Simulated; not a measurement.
# Lattice dynamics of CsBaSi (built on the sites of a database entry of BaLiSi)

Task: relax CsBaSi (built on the sites of a database entry of BaLiSi), then find its harmonic phonons.

Calculated with an electronic-structure code; DFT PBEsol, scalar-relativistic, plane waves, PAW.

The structure was built from a prototype and need not be the compound's stable phase.

### Step 1. Set-up

It takes space group P-6m2 (No. 187, hexagonal). Conventional cell: a = 5.915 Å, b = 5.915 Å, c = 4.669 Å, α = 90.00°, β = 90.00°, γ = 120.00°. Nearest to Ba lie 6 Cs at 4.14 Å and 6 Si at 4.14 Å. Cs has 3 Si at 3.41 Å and 6 Ba at 4.14 Å nearest. Nearest to Si lie 3 Cs at 3.41 Å and 6 Ba at 4.14 Å. Farther neighbours are not listed.

### Step 2. Relaxation, k-mesh 9×9×8

Harmonic phonons are second derivatives at a point where the forces vanish, and they are wanted at zero stress, so atoms and cell are relaxed first.

Input file input.yaml:

```yaml
crystal:
  lattice:
    - [5.91486, 0.0, 0.0]
    - [-2.95743, 5.12242, 0.0]
    - [0.0, 0.0, 4.66948]
  atoms:
    - { symbol: Ba, position: [0.66666667, 0.33333333, 0.0] }
    - { symbol: Cs, position: [0.0, 0.0, 0.5] }
    - { symbol: Si, position: [0.33333333, 0.66666667, 0.5] }
kpoints:
  mp_grid: { grid: [9, 9, 8] }
hamiltonian:
  xc: pbesol
scf:
  occupations: { method: gaussian, width: 0.1 }
output:
  forces: true
  stress: true
  eigenvalues: true
  write_density: true
  write_potential: true
  elf: true
  volumetric_format: npy
relax:
  adjacent_minimum: "off"
  f_tol: 0.005
  max_steps: 80
  cell: { stress_tol: 0.05 }
```

Command:

```
$ dft run input.yaml --threads 8 --pin off --max-ram 14336MiB --backend cpu --events-out ev --progress --plain --runs-dir out
```

Numbers of over 12 decimals in the logs are rounded to 6 here.

What it wrote:

```text
Engine: dft, aarch64-unknown-linux-gnu
Pseudopotentials: kind: paw
Pseudopotential: Ba, paw, valence charge 10, recommended cutoff 420 eV (normal), Ba.paw
Pseudopotential: Cs, paw, valence charge 9, recommended cutoff 420 eV (normal), Cs.paw
Pseudopotential: Si, paw, valence charge 4, recommended cutoff 420 eV (normal), Si.paw
Functional definition: PBEsol
  exchange = pbesol_x
  correlation = pbesol_c
Crystal: 3 atoms, lattice volume = 141.478 Å³
Basis set: ecut = 420 eV, 2775 PW (Γ), exchange–correlation on 80×80×64 points (8 copies of the dense FFT grid, shifted against one another)
Bands: 16, of which v1, the nominal top of the filled ones, is band 12 counted from 1 (11 counted from 0)
Symmetry: 12 space group operations
Space group: P-6m2 (ITA 187), of the structure as read, at distance tolerance 5.2e-5 Å
k-points: 60 of 648 (time reversal used)
Non-local potential: Ba, projectors of the file, l = 0: 3, l = 1: 2, l = 2: 2, l = 3: 2
Non-local potential: Cs, projectors of the file, l = 0: 3, l = 1: 2, l = 2: 2, l = 3: 2
Non-local potential: Si, projectors of the file, l = 0: 2, l = 1: 2, l = 2: 2
PAW form: soft (Blöchl's): semilocal exchange-correlation on the pseudo side does not see the compensation charge
PAW frozen core: Ba, regenerated for the run's functional, and the local potential with it (the file was generated under x = pbe(κ = 0.804, μ = 0.219515), c = pbe(β = 0.066725))
PAW frozen core: Cs, regenerated for the run's functional, and the local potential with it (the file was generated under x = pbe(κ = 0.804, μ = 0.219515), c = pbe(β = 0.066725))
PAW frozen core: Si, regenerated for the run's functional, and the local potential with it (the file was generated under x = pbe(κ = 0.804, μ = 0.219515), c = pbe(β = 0.066725))
PAW one-centre angular grid: Ba, 194 points (default); XC on 64 Gauss nodes
PAW one-centre angular grid: Cs, 194 points (default); XC on 64 Gauss nodes
PAW one-centre angular grid: Si, 110 points (default); XC on 64 Gauss nodes
Initial density: superposition of atomic densities (neutral atoms: chi_scale 0, normalization atom), corrected by the library's trained network
Initial wavefunctions: pseudopotential atomic-orbital guess
Functional: x = pbesol(κ = 0.804, μ = 0.123457), c = pbesol(β = 0.046)
SCF iter   1: F=—  HF=-12068.582069 eV  |F-HF|=—  |Δ(HF+E_count)|=         —  Δρ=3.10e-3  dr2=4.36e-2  ethr=1.77e-3  ⟨swp⟩=9.2  Hψ=6229  notcnv=0
preconditioner: auto → Kerker (q_TF=auto, 2.016 Å⁻¹)  [metal: Δε(μ)=0.011 eV  Ē_g=6.987 eV  σ=0.100 eV  W_gap=0.06  n_scr=20 (ndim 8)  ℏωp=11.3 eV  f_vac=0.000  D(μ)=3.99/eV (n_scr^D=26)]
SCF iter   2: F=—  HF=-12068.576782 eV  |F-HF|=—  |Δ(HF+E_count)|=   5.29e-3  Δρ=1.74e-3  dr2=1.25e-2  ethr=1.90e-4  ⟨swp⟩=1.1  Hψ=1446  notcnv=0
SCF iter   3: F=—  HF=-12068.575017 eV  |F-HF|=—  |Δ(HF+E_count)|=   1.76e-3  Δρ=4.51e-4  dr2=9.20e-4  ethr=5.43e-5  ⟨swp⟩=2.1  Hψ=1242  notcnv=0
SCF iter   4: F=—  HF=-12068.575033 eV  |F-HF|=—  |Δ(HF+E_count)|=   1.51e-5  Δρ=1.64e-4  dr2=9.39e-5  ethr=4.00e-6  ⟨swp⟩=2.7  Hψ=1579  notcnv=0
SCF iter   5: F=—  HF=-12068.575054 eV  |F-HF|=—  |Δ(HF+E_count)|=   2.10e-5  Δρ=4.82e-5  dr2=1.22e-5  ethr=4.08e-7  ⟨swp⟩=2.2  Hψ=1389  notcnv=0
SCF iter   6: F=—  HF=-12068.575054 eV  |F-HF|=—  |Δ(HF+E_count)|=   8.42e-7  Δρ=1.68e-5  dr2=1.15e-6  ethr=5.31e-8  ⟨swp⟩=2.2  Hψ=1355  notcnv=0
SCF iter   7: F=-12068.575054 eV  HF=-12068.575054 eV  |F-HF|=1.19e-8  |Δ(HF+E_count)|=   4.14e-9  Δρ=4.60e-6  dr2=7.88e-8  ethr=4.35e-10  ⟨swp⟩=9.0  Hψ=8299  notcnv=0
SCF 1 converged in 7 iterations: F = -12068.575054 eV  dr2 = 7.88e-8
  greatest PAW one-centre occupation: 0.956 electrons in one spin orbital (limit 2), on the Ba atom at site 0 (counted from 0), in its partial waves of l = 0
relax step   1: F+E_penalty+E_count = -12068.57505445 eV  Δ(F+E_penalty+E_count) = +0.000e0 eV  max|allowed force component| = 6.168e-17 eV/Å  Δτ_max = 0.0000 Å  P = -1.995 GPa  Ω = 141.478 Å³  (7 SCF iters, dr2 threshold 1.00e-7 eV, accepted)
Crystal: 3 atoms, lattice volume = 132.588 Å³
Basis set: ecut = 420 eV, 2583 PW (Γ), exchange–correlation on 80×80×64 points (8 copies of the dense FFT grid, shifted against one another)
Initial density: handed on by an earlier stage of this run
Initial wavefunctions: those handed on with the density
iter 1 solved again at ethr=5.36e-5 eV; its pass at ethr=3.10e-3 eV (dr2=1.23e-2 eV) is discarded
SCF iter   1: F=—  HF=-12068.729740 eV  |F-HF|=—  |Δ(HF+E_count)|=         —  Δρ=1.90e-3  dr2=1.24e-2  ethr=5.36e-5  ⟨swp⟩=2.0  Hψ=7396  notcnv=0
preconditioner: auto → Kerker (q_TF=auto, 2.037 Å⁻¹)  [metal: Δε(μ)=0.050 eV  Ē_g=7.082 eV  σ=0.100 eV  W_gap=0.27  n_scr=20 (ndim 8)  ℏωp=11.6 eV  f_vac=0.000  D(μ)=2.60/eV (n_scr^D=20)]
SCF iter   2: F=—  HF=-12068.727805 eV  |F-HF|=—  |Δ(HF+E_count)|=   1.93e-3  Δρ=1.21e-3  dr2=5.58e-3  ethr=5.36e-5  ⟨swp⟩=1.0  Hψ=961  notcnv=0
SCF iter   3: F=—  HF=-12068.726229 eV  |F-HF|=—  |Δ(HF+E_count)|=   1.58e-3  Δρ=2.51e-4  dr2=2.40e-4  ethr=2.43e-5  ⟨swp⟩=2.5  Hψ=1401  notcnv=0
SCF iter   4: F=—  HF=-12068.726179 eV  |F-HF|=—  |Δ(HF+E_count)|=   4.94e-5  Δρ=8.21e-5  dr2=3.00e-5  ethr=1.04e-6  ⟨swp⟩=2.5  Hψ=1586  notcnv=0
SCF iter   5: F=—  HF=-12068.726176 eV  |F-HF|=—  |Δ(HF+E_count)|=   3.82e-6  Δρ=2.21e-5  dr2=1.80e-6  ethr=1.30e-7  ⟨swp⟩=2.6  Hψ=1579  notcnv=0
SCF iter   6: F=-12068.726176 eV  HF=-12068.726176 eV  |F-HF|=2.65e-8  |Δ(HF+E_count)|=   2.91e-7  Δρ=7.82e-6  dr2=1.98e-7  ethr=1.30e-9  ⟨swp⟩=12.7  Hψ=9526  notcnv=0
SCF 2 converged in 6 iterations: F = -12068.726176 eV  dr2 = 1.98e-7
relax step   2: F+E_penalty+E_count = -12068.72617592 eV  Δ(F+E_penalty+E_count) = -1.511e-1 eV  max|allowed force component| = 3.200e-17 eV/Å  Δτ_max = 0.0000 Å  P = -1.705 GPa  Ω = 132.588 Å³  energy of the carried Pulay correction = +2.086e-4 eV  (6 SCF iters, dr2 threshold 3.00e-7 eV, accepted)
Crystal: 3 atoms, lattice volume = 123.743 Å³
Basis set: ecut = 420 eV, 2391 PW (Γ), exchange–correlation on 80×80×64 points (8 copies of the dense FFT grid, shifted against one another)
iter 1 solved again at ethr=5.90e-5 eV; its pass at ethr=3.10e-3 eV (dr2=1.36e-2 eV) is discarded
SCF iter   1: F=—  HF=-12068.859498 eV  |F-HF|=—  |Δ(HF+E_count)|=         —  Δρ=1.96e-3  dr2=1.38e-2  ethr=5.90e-5  ⟨swp⟩=1.8  Hψ=7569  notcnv=0
preconditioner: auto → Kerker (q_TF=auto, 2.061 Å⁻¹)  [metal: Δε(μ)=0.013 eV  Ē_g=9.892 eV  σ=0.100 eV  W_gap=0.07  n_scr=20 (ndim 8)  ℏωp=14.6 eV  f_vac=0.000  D(μ)=1.97/eV (n_scr^D=8)]
SCF iter   2: F=—  HF=-12068.857184 eV  |F-HF|=—  |Δ(HF+E_count)|=   2.31e-3  Δρ=1.21e-3  dr2=5.79e-3  ethr=5.90e-5  ⟨swp⟩=1.0  Hψ=960  notcnv=0
SCF iter   3: F=—  HF=-12068.855458 eV  |F-HF|=—  |Δ(HF+E_count)|=   1.73e-3  Δρ=2.93e-4  dr2=3.53e-4  ethr=2.52e-5  ⟨swp⟩=2.2  Hψ=1372  notcnv=0
SCF iter   4: F=—  HF=-12068.855357 eV  |F-HF|=—  |Δ(HF+E_count)|=   1.00e-4  Δρ=8.67e-5  dr2=2.98e-5  ethr=1.54e-6  ⟨swp⟩=2.2  Hψ=1541  notcnv=0
SCF iter   5: F=—  HF=-12068.855348 eV  |F-HF|=—  |Δ(HF+E_count)|=   8.98e-6  Δρ=2.56e-5  dr2=2.09e-6  ethr=1.30e-7  ⟨swp⟩=2.5  Hψ=1541  notcnv=0
SCF iter   6: F=-12068.855348 eV  HF=-12068.855348 eV  |F-HF|=2.17e-8  |Δ(HF+E_count)|=   1.55e-7  Δρ=7.81e-6  dr2=1.69e-7  ethr=1.30e-9  ⟨swp⟩=13.9  Hψ=10109  notcnv=0
SCF 3 converged in 6 iterations: F = -12068.855348 eV  dr2 = 1.69e-7
  Residual-converged pass: ⟨swp⟩=1.1  Hψ=1204  notcnv=0  max |occ|·‖R‖ = 6.8e-9 eV (tolerance 1.0e-8 eV)  dr2=1.69e-7  dr2_onsite=8.53e-10  max |Δocc| = 5.8e-11
relax step   3: F+E_penalty+E_count = -12068.85534844 eV  Δ(F+E_penalty+E_count) = -1.292e-1 eV  max|allowed force component| = 2.139e-16 eV/Å  Δτ_max = 0.0000 Å  P = -1.326 GPa  Ω = 123.743 Å³  energy of the carried Pulay correction = +4.316e-4 eV  (6 SCF iters, dr2 threshold 3.00e-7 eV, accepted)
[...]
relax step   4: F+E_penalty+E_count = -12068.94843701 eV  Δ(F+E_penalty+E_count) = -9.309e-2 eV  max|allowed force component| = 3.893e-17 eV/Å  Δτ_max = 0.0000 Å  P = -0.777 GPa  Ω = 115.050 Å³  energy of the carried Pulay correction = +6.664e-4 eV  (6 SCF iters, dr2 threshold 3.00e-7 eV, accepted)
[...]
relax step   5: F+E_penalty+E_count = -12068.98422238 eV  Δ(F+E_penalty+E_count) = -3.579e-2 eV  max|allowed force component| = 3.092e-16 eV/Å  Δτ_max = 0.0000 Å  P = -0.023 GPa  Ω = 106.848 Å³  energy of the carried Pulay correction = +9.035e-4 eV  (6 SCF iters, dr2 threshold 3.00e-7 eV, accepted)
[...]
relax step   6: F+E_penalty+E_count = -12068.98425609 eV  Δ(F+E_penalty+E_count) = -3.371e-5 eV  max|allowed force component| = 8.693e-17 eV/Å  Δτ_max = 0.0000 Å  P = +0.003 GPa  Ω = 106.796 Å³  energy of the carried Pulay correction = +9.054e-4 eV  (5 SCF iters, dr2 threshold 6.51e-9 eV, accepted)
Basis set: ecut = 420 eV, 2101 PW (Γ), exchange–correlation on 80×80×54 points (8 copies of the dense FFT grid, shifted against one another)
Initial wavefunctions: pseudopotential atomic-orbital guess (no wavefunctions were taken with the density)
iter 1 solved again at ethr=1.99e-7 eV; its pass at ethr=3.10e-3 eV (dr2=4.58e-5 eV) is discarded
SCF iter   1: F=—  HF=-12068.983917 eV  |F-HF|=—  |Δ(HF+E_count)|=         —  Δρ=4.71e-5  dr2=2.11e-7  ethr=1.99e-7  ⟨swp⟩=3.0  Hψ=9076  notcnv=0
preconditioner: auto → Kerker (q_TF=auto, 2.112 Å⁻¹)  [metal: Δε(μ)=0.077 eV  Ē_g=10.095 eV  σ=0.100 eV  W_gap=0.39  n_scr=20 (ndim 8)  ℏωp=15.7 eV  f_vac=0.000  D(μ)=1.70/eV (n_scr^D=8)]
SCF iter   2: F=—  HF=-12068.983918 eV  |F-HF|=—  |Δ(HF+E_count)|=   1.26e-6  Δρ=2.46e-5  dr2=5.97e-8  ethr=9.17e-10  ⟨swp⟩=2.1  Hψ=1618  notcnv=0
SCF iter   3: F=—  HF=-12068.983919 eV  |F-HF|=—  |Δ(HF+E_count)|=   5.21e-7  Δρ=4.89e-7  dr2=3.71e-10  ethr=2.59e-10  ⟨swp⟩=2.0  Hψ=1598  notcnv=0
SCF iter   4: F=—  HF=-12068.983919 eV  |F-HF|=—  |Δ(HF+E_count)|=  4.73e-11  Δρ=1.63e-7  dr2=8.79e-11  ethr=1.00e-12  ⟨swp⟩=7.3  Hψ=5528  notcnv=0
SCF iter   5: F=-12068.983919 eV  HF=-12068.983919 eV  |F-HF|=0.00e0  |Δ(HF+E_count)|=  2.73e-11  Δρ=4.90e-8  dr2=5.65e-12  ethr=1.00e-12  ⟨swp⟩=6.0  Hψ=4350  notcnv=0
SCF 7 converged in 5 iterations: F = -12068.983919 eV  dr2 = 5.65e-12
relax step   7: F+E_penalty+E_count = -12068.98391875 eV  Δ(F+E_penalty+E_count) = +3.373e-4 eV  max|allowed force component| = 1.049e-16 eV/Å  Δτ_max = 0.0000 Å  P = -0.000 GPa  Ω = 106.796 Å³  stress off target by 1.15e-2 GPa  SCF on the basis re-selected at this cell (its energy is not comparable with the rows above)  (5 SCF iters)
basis re-selected at this cell: Δ(F+E_penalty+E_count) = +3.373e-4 eV, ΔP = -0.004 GPa vs the last step (what re-selecting the basis moved, of the pressure what is left beyond the Pulay correction that the steps carried, after the strain that the cell walked since its last selection, with what the two solves' SCF thresholds leave and, on support functions, any second-order correction that the steps lacked; it is no measure of the basis error at this ecutwfc). The dense FFT grid was sized anew with the basis: this SCF ran on 40×40×27 points, the steps before it on 40×40×32, so part of this shift can come from that change (see relax.cell in the input reference). [rest of the remark cut]
SCF converged after 5 iterations
Free energy (F): -12068.983919 eV
Harris-Foulkes:  -12068.983919 eV  (|F-HF|=0.00e0)
Internal energy: -12068.975418 eV  (E = F + TS)
E sigma→0 (E₀):  -12068.979668 eV
Entropy (-TS):   -0.008501 eV (-2.834 meV/atom)
Fermi energy:    7.999149 eV
--- Per-component energies (eV) ---
  E_band       = -77.592793
  E_kinetic    = 350.255214
  E_local      = -505.290057  (includes V_loc(G=0)·N_el)
  E_nonlocal   = 115.746841
  E_hartree    = 165.354795
  E_xc         = -393.986174
  E_vxc        = -308.435882  (∫ρ·V_xc dr)
  E_paw        = -10622.400290  (= ΣΔE_a)
  E_vpaw       = -60.578499  (= ΣTr[D̂ρ^β])
  E_aug_tail   = 0.000004  (compensation charges beyond the density's cutoff)
  E_ewald      = -1178.982905
  E_core_change = 0.327154  (= ΣΔE_core)
  E_smearing   = -0.008501  (= −TS)
  E_closure    = 0.000000  (closes the sum)
  Σ components = -12068.983919   (vs F -12068.983919, Δ=0.00e0)
--- Forces (eV/Å), atoms counted from 1 ---
  atom   1  Ba     0.00000000    -0.00000000     0.00000000
  atom   2  Cs     0.00000000     0.00000000     0.00000000
  atom   3  Si     0.00000000    -0.00000000     0.00000000
  max |Σ_I F_I| component: 1.30e-16 eV/Å
--- Stress (GPa, compression-positive) ---
        0.004999       0.000000       0.000000
       -0.000000       0.004999       0.000000
       -0.000000       0.000000      -0.011453
  P = ⅓ Tr σ = -0.0005 GPa (-0.005 kbar)
--- Band table (eV; the first three rows and the last of 60) ---
  k-point 0: bands = [... 8 lower, 1.2113, 6.9816, 6.9816, 7.6555, 8.6585, 10.6978, 11.0555, 11.0555]
  k-point 1: bands = [... 8 lower, 1.3534, 6.9522, 6.9522, 8.0812, 8.9535, 10.2341, 10.5086, 10.5086]
  k-point 2: bands = [... 8 lower, 1.7138, 6.8749, 6.8749, 7.8200, 9.4908, 9.4908, 9.7983, 10.9343]
  k-point 59: bands = [... 8 lower, 2.7682, 6.2996, 6.7172, 8.2311, 9.0390, 9.6953, 10.1190, 11.1175]
--- Relaxed structure (6 steps of the walk, 6 accepted, 1 SCFs on fresh bases) ---
  F+E_penalty+E_count = -12068.98391875 eV   max|allowed force component| = 1.049e-16 eV/Å   (the final SCF, on the basis selected at the relaxed cell)
  cell:  # Å, volume = 106.7964 Å³
    - [5.721766, 0, 2.4732041524656875e-17]
    - [-2.860883, 4.955195, -1.2366020762328437e-17]
    - [1.9524682276417565e-17, 0, 3.766742]
  atoms:
    - { symbol: Ba, position: [0.666667, 0.333333, 0.0] }
    - { symbol: Cs, position: [0, 0, 0.5] }
    - { symbol: Si, position: [0.333333, 0.666667, 0.5] }
```

It took 16 s on 8 threads of Arm Neoverse V2, shared host; peak memory 0.6 GiB; 2 min of CPU time.

The steps of the relaxation:

```csv
step,energy less that of the first step (eV),largest force component (eV/Å),pressure (GPa),volume (Å³)
1,0.0000,0.0000,-1.99,141.48
2,-0.1511,0.0000,-1.71,132.59
3,-0.2803,0.0000,-1.33,123.74
4,-0.3734,0.0000,-0.78,115.05
5,-0.4092,0.0000,-0.02,106.85
6,-0.4092,0.0000,0.00,106.80
7*,-0.4089,0.0000,0.00,106.80
```

Relaxation steps marked * repeat the geometry before them on a plane-wave basis chosen anew for their cell, so energy and pressure can jump there.

Forces are held to the 12 operations that the run works with; a distortion that breaks them can't arise in this run.

```csv
cell as run,before,after,change
a (Å),5.915,5.722,-3.3 %
b (Å),5.915,5.722,-3.3 %
c (Å),4.669,3.767,-19.3 %
volume (Å³/atom),47.16,35.60,-24.5 %
```

Final coordinates:

```cif
data_structure
_symmetry_space_group_name_H-M 'P 1'
_symmetry_Int_Tables_number 1
_cell_length_a 5.7218
_cell_length_b 5.7218
_cell_length_c 3.7667
_cell_angle_alpha 90.000
_cell_angle_beta 90.000
_cell_angle_gamma 120.000
_cell_volume 106.80
loop_
_atom_site_label
_atom_site_type_symbol
_atom_site_fract_x
_atom_site_fract_y
_atom_site_fract_z
_atom_site_occupancy
Ba1 Ba 0.66667 0.33333 0.00000 1
Cs2 Cs 0.00000 0.00000 0.50000 1
Si3 Si 0.33333 0.66667 0.50000 1
```

Numbers from this step:

- pressure: -4.85e-4 GPa
- volume per atom: 35.60 Å³
- gap on the k-mesh: 0 eV

Electrostatic potential energy in the ab plane at fractional z = 0.500, with atoms of Cs and Si within 0.2 Å of it. With pseudopotentials it is smooth inside the atoms' cores, unlike the true potential.

Values in eV, 16 rows by 16 columns, each cell a mean:
```
-15 -18 -12   3   9  10  10  10  10  10  10   8   0 -15 -18 -15
-18 -13   0   7   9   8   6   5   7   9   9   7  -2 -16 -19 -18
 -8   1   7   8   5  -3 -11  -8   1   7   9   7   0 -11 -16 -15
  5   8   8   5  -9 -30 -37 -26  -4   6   9   8   4   0  -2   0
  9  10   7  -6 -33 -41 -41 -28  -2   8  10   9   7   6   6   7
 11   9   2 -21 -41 -41 -39 -14   5  10  10   9   9   8   9  10
 11   9   0 -22 -38 -36 -17   2   9  11  10   9   9   9  10  11
 11   9   3  -8 -15  -7   3   9  11  11   9   8   8   9  10  11
 11   9   6   4   4   7  10  11  11  10   8   7   8   9  10  11
 11  10   9   8   9  10  11  10  10   8   7   7   7   8  10  11
 10   9   8   8   9  10  10   9   8   7   7   7   7   9  10  10
  6   4   3   5   7   9   9   9   8   7   7   7   8   9   9   8
 -5 -10  -9  -3   4   8   8   9   8   8   8   8   8   8   7   3
-18 -19 -18  -9   3   7   9   9   9   9   9   9   8   6   0 -12
-16 -17 -19 -10   4   8  10  10  10  10  10   9   7   1 -13 -18
-14 -16 -18  -5   6   9  11  11  11  11  11   9   5  -8 -18 -15
```
Columns run along a (5.7 Å; values clipped at the 3rd and 97th percentile), rows up along b (5.7 Å). Atoms in or near the plane, at fractional coordinates: Cs at (0.00, 0.00), Si at (0.33, 0.67).

Valence density in the ab plane at fractional z = 0.500, with atoms of Cs and Si within 0.2 Å of it. It is the smooth field of the valence electrons, not physical close to the nuclei.

Ten even steps from '0' (0.1 e/Å³) to '9' (1.1 e/Å³), each cell a mean:
```
4962000110003783
9721012211013899
5211123321013688
1011222221001333
0012201221000100
0123101320000000
0123223210000000
0123322100000000
0112211000000000
0011100000000000
0000000000000000
1121000000000000
4653100000000002
9996200000000036
6796100000000279
0694100000001594
```
Columns run along a (5.7 Å), rows up along b (5.7 Å). Atoms in or near the plane, at fractional coordinates: Cs at (0.00, 0.00), Si at (0.33, 0.67).

ELF in the ab plane at fractional z = 0.500, with atoms of Cs and Si within 0.2 Å of it. It is the smooth field of the valence electrons, not physical close to the nuclei.

Values, 16 rows by 16 columns, each cell a mean:
```
0.20 0.68 0.80 0.47 0.19 0.45 0.76 0.85 0.84 0.71 0.34 0.20 0.58 0.83 0.59 0.11
0.75 0.80 0.51 0.23 0.40 0.75 0.87 0.89 0.86 0.70 0.30 0.22 0.63 0.84 0.76 0.63
0.79 0.50 0.24 0.38 0.71 0.83 0.83 0.84 0.84 0.68 0.29 0.22 0.60 0.84 0.88 0.87
0.40 0.22 0.39 0.70 0.77 0.63 0.58 0.68 0.80 0.68 0.29 0.19 0.46 0.72 0.78 0.68
0.19 0.42 0.73 0.80 0.58 0.51 0.47 0.64 0.81 0.70 0.33 0.16 0.25 0.37 0.37 0.24
0.47 0.76 0.86 0.75 0.49 0.54 0.55 0.79 0.86 0.72 0.38 0.15 0.11 0.10 0.12 0.19
0.75 0.87 0.88 0.75 0.54 0.57 0.79 0.89 0.85 0.69 0.37 0.14 0.08 0.09 0.19 0.45
0.82 0.87 0.88 0.81 0.75 0.81 0.88 0.86 0.78 0.55 0.25 0.10 0.07 0.12 0.30 0.61
0.77 0.80 0.79 0.77 0.77 0.80 0.80 0.75 0.58 0.31 0.12 0.07 0.07 0.14 0.35 0.63
0.55 0.51 0.48 0.47 0.49 0.53 0.55 0.48 0.29 0.13 0.07 0.06 0.07 0.15 0.31 0.50
0.21 0.19 0.18 0.18 0.18 0.21 0.23 0.19 0.11 0.07 0.05 0.06 0.07 0.12 0.20 0.23
0.31 0.40 0.43 0.37 0.25 0.14 0.10 0.08 0.07 0.06 0.06 0.06 0.07 0.09 0.11 0.18
0.75 0.79 0.79 0.73 0.51 0.19 0.08 0.08 0.09 0.10 0.10 0.09 0.07 0.10 0.28 0.57
0.80 0.77 0.85 0.86 0.64 0.20 0.10 0.16 0.22 0.24 0.21 0.13 0.11 0.31 0.69 0.85
0.32 0.43 0.80 0.86 0.56 0.17 0.20 0.40 0.50 0.49 0.34 0.16 0.23 0.64 0.86 0.72
0.01 0.33 0.82 0.77 0.34 0.19 0.47 0.70 0.75 0.67 0.39 0.17 0.43 0.81 0.76 0.21
```
Columns run along a (5.7 Å), rows up along b (5.7 Å). Atoms in or near the plane, at fractional coordinates: Cs at (0.00, 0.00), Si at (0.33, 0.67).

In this step the volume went from 47.16 to 35.60 Å³/atom.

(Part 1 of 3 ends here.)

[Logs are printed without paths, hosts, clocks, repeated set-up lines and the standing remarks that a program may print on its own settings, such as how far it seeks lower states.]

[Hosts, paths, dates, database ids (printed as entryN), source tags and the programs' standing remarks are cut or masked in the printed files.]
